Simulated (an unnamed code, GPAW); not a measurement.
# carbon nanotube (5, 5); one C replaced by Al: current against bias, fitted and tested on a withheld row

System: carbon nanotube (5, 5); one C replaced by Al, 239 C and 1 Al in the cell. Cell as run: a = 14.780, b = 14.780, c = 29.514 Å, angles 90.0, 90.0, 90.0°, 240 atoms.

Method: GPAW LCAO, PAW setups; Landauer transmission from Green's functions with principal layers (ASE), zero bias; GPAW LCAO, PAW setups; Landauer transmission from Green's functions with principal layers (ASE), zero bias (GPAW 26.7.0). Settings shared by all rows: szp(dzp) basis, PBE, grid spacing 0.2 Å, smearing width 0.1 eV, energies (-3, 3, 0.075) eV, broadening 0.0001 eV, 1×1×3 SCF mesh, 15 k-points along the leads, period 7.37854 Å, temperature 200 K, repeats 2. The geometry was built from estimated bond lengths and not relaxed, so the numbers describe this model structure. The run had no spin polarisation, so a magnetic state, which chains and small molecules with open shells often have, wasn't tested. The currents use the zero-bias T(E) throughout, which holds only while the bias is small against the distance to the nearest feature.

Current through one cell, from the zero-bias transmission. not self-consistent under bias; the bias window is split evenly.

Results; the value marked ? is withheld:

```
bias (V)  current (μA)
     0.1          13.7
     0.2          27.4
     0.5             ?
       1         132.3
     1.5         190.9
       2         250.9
```

Q: Fit the rows given and predict the current at bias = 0.5 V.

**Law.** With a transmission fixed at zero bias and a window split evenly, the current is odd in the bias: the first term is the conductance and the next ones follow the change of the transmission across the window. In symbols, I = c1 V + c3 V³ + c5 V⁵, with current in μA.

**Fit.** Least squares on 5 rows gives c1 = 138.219, c3 = -6.9815 and c5 = 0.94698.

```
bias (V)  computed     fit  computed − fit
     0.1      13.7   13.81           -0.11
     0.2      27.4   27.59           -0.19
       1     132.3  132.18            0.12
     1.5     190.9  190.96           -0.06
       2     250.9  250.89            0.01
```

In this fit the linear term is a conductance of 1.78 G₀ (G₀ = 77.48 μS).

**Prediction.** At bias = 0.5 V the law predicts 68.27 μA. The computed value is 68.1 μA, 0.17 below the prediction (0.2 % of it). The row lies between fitted rows, so this is an interpolation. The miss is 1.5 times the rms residual of the fit, 0.11.

Run time: 83 min on 1 thread of Arm Neoverse V1, shared host (GPAW, transmission, PBE, LCAO, AlC239, 240 atoms, k-mesh 1×1×3, basis szp(dzp), transverse mesh 1×1).

[Logs are printed without paths, hosts, clocks, repeated set-up lines and the standing remarks that a program may print on its own settings, such as how far it seeks lower states.]

[Hosts, paths, dates, database ids (printed as entryN), source tags and the programs' standing remarks are cut or masked in the printed files.]
